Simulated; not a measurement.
# 1T-ZnBr2 bilayer, AB: dipole of the cell against applied field, fitted and tested on a withheld row

System: 1T-ZnBr2 bilayer, AB, 4 Br and 2 Zn in the cell. Cell as run: a = 3.745, b = 3.745, c = 27.242 Å, angles 90.0, 90.0, 120.0°, 6 atoms. From the study “1T-ZnBr2 bilayer (AB) in a perpendicular field”.

Method: plane-wave DFT, PBE-D3(BJ), built-in PAW; response to a field along the normal, atoms held. The program's warnings: xc potential rough in thin density. Semilocal functionals give gaps that are too small, and excitons are not included. The field series itself is without spin-orbit coupling.

The table, with one value held back:

| applied field (V/Å) | dipole of the cell (e·Å) |
| --- | --- |
| -0.25 | -0.1539 |
| -0.03 | -0.0185 |
| 0 | 0.0000 |
| 0.03 | 0.0185 |
| 0.15 | ? |
| 0.25 | 0.1539 |

**Question.** What dipole of the cell should the row at applied field = 0.15 V/Å hold? Fit a suitable law to the other rows.

**Law.** In a weak field the induced dipole is proportional to the field, so the points should lie on a straight line whose intercept is the permanent dipole. In symbols, p = c0 + c1 F, with dipole of the cell in e·Å.

**Fit.** Least squares on 5 rows: the means are 0 for F and 0 for the value; the sums about the means are Sxx = 0.1268 and Sxy = 0.07806. So c1 = Sxy/Sxx = 0.615615 and c0 = 0 − c1 × 0 = 0.

| applied field (V/Å) | computed | fit | computed − fit |
| --- | --- | --- | --- |
| -0.25 | -0.1539 | -0.15390 | 0.00000 |
| -0.03 | -0.0185 | -0.01847 | -0.00003 |
| 0 | 0.0000 | 0.00000 | 0.00000 |
| 0.03 | 0.0185 | 0.01847 | 0.00003 |
| 0.25 | 0.1539 | 0.15390 | 0.00000 |

The slope, 0.616 e Å²/V, is the response of the cell; times 14.40 eV Å it is a polarisability volume α of 8.86 Å³. Over the cell's area of 12.14 Å², 4πα/A = 9.17 Å, which in a slab model is d (1 − 1/ε).

**Prediction.** At applied field = 0.15 V/Å the law predicts 0.09234 e·Å. The computed value is 0.0923 e·Å, within one unit of its last digit of the prediction. The row lies between fitted rows, so this is an interpolation. The miss is of the size of the rounding of the printed values.

Wall times in the study that this comes from, which may hold more runs than are used here (PBE-D3(BJ), ZnBr2, 6 atoms, k-mesh 18×18×1, cutoff 420 eV), all on 4 threads of Arm Neoverse V1, shared host:

| run | runs | wall time |
| --- | --- | --- |
| SCF, bands and DOS | 2 | 30 to 31 s each |
| SCF and bands | 4 | 21 to 22 s each |

[Hosts, paths, dates, database ids (printed as entryN), source tags and the programs' standing remarks are cut or masked in the printed files.]

[Maps of the electrostatic potential energy from the program leave out the sawtooth potential of an applied field or a dipole correction, so their vacuum need not be flat; planar profiles and work functions include it.]
